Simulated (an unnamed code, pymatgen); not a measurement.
**Powder pattern of Zn3Mo**

Space group P6_3/mmc (no. 194), a = 5.3675 Å, c = 4.5340 Å.

```
site  atom       x       y    z
  2d    Mo     2/3     1/3  1/4
  6h    Zn  0.3346  0.1673  3/4
```

A made-up structure: cell and coordinates come from a r2SCAN relaxation of a made-up starting structure.

Give the powder pattern for neutrons of λ = 1.5402 Å, 2θ from 5° to 80° (lines of intensity 0.1 or more; isotropic B of 1.23 Å² (Mo) and 1.39 Å² (Zn)).

```
2θ (°)   d (Å)      I  hkl
19.072  4.6484    0.2  100
27.450  3.2457    0.5  101
33.351  2.6838    0.2  110
38.700  2.3242   21.4  200
39.717  2.2670   27.1  002
43.720  2.0683  100.0  201
52.805  1.7318    0.2  112
56.079  1.6382    0.3  211
56.658  1.6229   19.6  202
70.045  1.3419   25.6  220
74.028  1.2792    0.1  302
74.862  1.2670   33.8  203
76.780  1.2401    0.1  311
```

The strongest lines are 201 at 43.72°, 203 at 74.86° and 002 at 39.72°. Calculated with pymatgen: kinematic powder neutron diffraction, constant wavelength, bound coherent scattering lengths of natural elements, Lorentz factor 1/(sin² θ cos θ), nuclear scattering alone.

Intensity goes as |F|² × multiplicity × Lorentz factor, with F = Σ b exp(−B s²) × Σ exp 2πi(hx + ky + lz) over the elements, s = sin θ/λ (b in fm):

| hkl | s (Å⁻¹) | Mo: b·T × phase sum | Zn: b·T × phase sum | abs F | m | L | I |
| --- | --- | --- | --- | --- | --- | --- | --- |
| 201 | 0.242 | 6.25 × (-1.73) | 5.24 × (-5.20) | 38.0 | 12 | 7.8 | 100.0 |
| 112 | 0.289 | 6.06 × (-2.00) | 5.06 × (2.00) | 2.0 | 12 | 5.6 | 0.2 |
| 101 | 0.154 | 6.52 × (1.73) | 5.50 × (-1.75) | 1.7 | 12 | 18.3 | 0.5 |

For 201, |F| is 87 % of what all atoms in phase would give; for 101 it is 4 %.

Run times and hardware (Zn3Mo), all on 4 threads of Arm Neoverse V1, shared host:

| program | run | level | atoms | k-mesh | cutoff | wall time |
| --- | --- | --- | --- | --- | --- | --- |
| pymatgen | neutron powder pattern | – | – | – | – | 1.5 s |
| unnamed code | cell relaxation | r2SCAN | 8 | 6×6×6 | 500 eV | 37 s |

[Logs are printed without paths, hosts, clocks, repeated set-up lines and the standing remarks that a program may print on its own settings, such as how far it seeks lower states.]

[A formula made up here can match a known compound.]
